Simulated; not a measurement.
Records of electronic-structure calculations.

```xyz
4
Lattice="3.527 0.000 0.000 0.000 3.527 0.000 0.000 0.000 6.214" Properties=species:S:1:pos:R:3 pbc="T T T" subject="Lattice dynamics of Pt2SeS (built on the sites of a database entry of PtS)" method="DFT LDA, scalar-relativistic, plane waves, PAW" program="unnamed code" settings_of_one_run="cutoff 420 eV, 8×8×6 k-mesh, 2×2×2 q-mesh, fixed occupations" cost="5 runs, 3.1 min in all on 8 threads of Intel Xeon Platinum 8488C (Sapphire Rapids), shared host (the runs of this entry)" notes="The structure was built from a prototype and need not be the compound’s stable phase. The program’s warnings: phonon interpolation lacks quadrupole term and vibrations at or below zero. The program warns that the interpolation holds no quadrupole term, so branches close to Γ can be off in this crystal. Spin-orbit coupling is left out, which can matter for the heavy elements here. The starting cell was built on a prototype and not taken from a measurement, so the phase need not exist. With the macroscopic field of the longitudinal modes the top of the zone-centre spectrum lies at 444 cm⁻¹, against 443 cm⁻¹ without it. With the field response the log warns that the k mesh is coarse for the force constants too, so the frequencies may not be converged. The q mesh stands for a supercell only 7.1 Å across, so branches between the solved wavevectors are rough. In at least one run the field response is not settled by the k meshes in reach, so its dielectric tensor, Born charges and longitudinal modes are rough. These are harmonic frequencies at zero temperature: anharmonic shifts, linewidths and thermal expansion are left out." space_group_after_relaxation_within_0p01_a="P-4m2" volume_per_atom="19.3 Å³" gap_on_the_k_mesh="0.272 eV" highest_optical_mode_at_the_zone_centre_no_lo_to_term="443 cm⁻¹" top_of_the_zone_centre_spectrum_with_the_field="444 cm⁻¹" lowest_optical_zone_centre_mode="99.7 cm⁻¹" mean_high_frequency_dielectric_constant="16.4" mean_static_dielectric_constant="18.0" largest_born_charge_third_of_the_trace="1.05 e" lowest_mode_on_the_q_mesh_acoustic_modes_at_gamma_apart="-25.4 cm⁻¹" highest_frequency_on_the_path_or_at_a_solved_wavevector="444 cm⁻¹" imaginary_modes_on_the_2x2x2_q_mesh="yes"
Pt    0.000    1.764    0.068
Pt    1.764    0.000    3.039
S     0.000    0.000    1.554
Se    0.000    0.000    4.661
```

[Logs are printed without paths, hosts, clocks, repeated set-up lines and the standing remarks that a program may print on its own settings, such as how far it seeks lower states.]

[Hosts, paths, dates, database ids (printed as entryN), source tags and the programs' standing remarks are cut or masked in the printed files.]
